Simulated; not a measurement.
## Simulated STM of Ni monolayer on Ru(0001), started ferromagnetic

The cell holds 10 atoms: 8 Ru and 2 Ni. Its edges and angles: a = 5.400 Å, b = 2.700 Å, c = 25.360 Å, α = 90.0°, β = 90.0°, γ = 60.0°. Vacuum lies along c.

- method: plane-wave DFT, PBE, built-in PAW; Tersoff-Hamann images (and 3 further levels or steps)
- program: unnamed code
- settings of one run: cutoff 420 eV, 12×24×1 k-mesh, Fermi-Dirac occupations, smearing width 0.05 eV, collinear spin, surface Ni monolayer on Ru(0001), started ferromagnetic, biases (-0.1, -0.5, -1, 0.1, 0.5, 1) V, heights (2.5, 4) Å, PAW set soft 2, starting moments 0 0 0 0 0 0 0 0 3 3 μB
- cost: 6 runs, 89 min in all on 4 threads of Arm Neoverse V1, shared host (the runs of this entry)
- notes: In doubt: warnings of the run leave room for a lower electronic state (in some of the runs), so energies may not be the lowest and differences between runs may mislead. The program’s warnings: given moment on shells, published levels not confirmed and seeded moment not kept. Windows of 0.1 eV or less hold few states of the mesh, so their images are sensitive to sampling. The in-plane cell was held at the value typed in, not relaxed. Spin-orbit coupling is left out, which matters for the bands of elements this heavy. The program flags that a lower electronic or magnetic state may exist in some of these runs, so differences between them are in doubt.
- work function: 4.71 eV
- filled states, sample bias -0.1 V, setpoint the mean density at 2.5 Å: corrugation 0.29 Å, highest over Ni
- filled states, sample bias -0.1 V, setpoint the mean density at 4 Å: corrugation 0.10 Å, highest over Ni
- filled states, sample bias -0.5 V, setpoint the mean density at 2.5 Å: corrugation 0.19 Å, highest over Ni
- filled states, sample bias -0.5 V, setpoint the mean density at 4 Å: corrugation 0.033 Å, highest over Ni
- filled states, sample bias -1 V, setpoint the mean density at 2.5 Å: corrugation 0.13 Å, highest over Ni
- filled states, sample bias -1 V, setpoint the mean density at 4 Å: corrugation 0.018 Å, highest over Ni
- empty states, sample bias +0.1 V, setpoint the mean density at 2.5 Å: corrugation 0.074 Å, highest over Ni
- empty states, sample bias +0.1 V, setpoint the mean density at 4 Å: corrugation 0.0062 Å, too flat to name a site
- empty states, sample bias +0.5 V, setpoint the mean density at 2.5 Å: corrugation 0.072 Å, highest over Ni
- empty states, sample bias +0.5 V, setpoint the mean density at 4 Å: corrugation 0.0064 Å, too flat to name a site
- empty states, sample bias +1 V, setpoint the mean density at 2.5 Å: corrugation 0.067 Å, highest over Ni
- empty states, sample bias +1 V, setpoint the mean density at 4 Å: corrugation 0.0060 Å, too flat to name a site

The bright spots lie over Ni in the filled states and over Ni in the empty states, with corrugations from 0.0060 to 0.29 Å. Between 3 and 5 Å the density falls as exp(−2κz) with κ from 1.06 to 1.51 Å⁻¹, so the current drops by a factor of 8.3 to 20 per ångström.

[Hosts, paths, dates, database ids (printed as entryN), source tags and the programs' standing remarks are cut or masked in the printed files.]
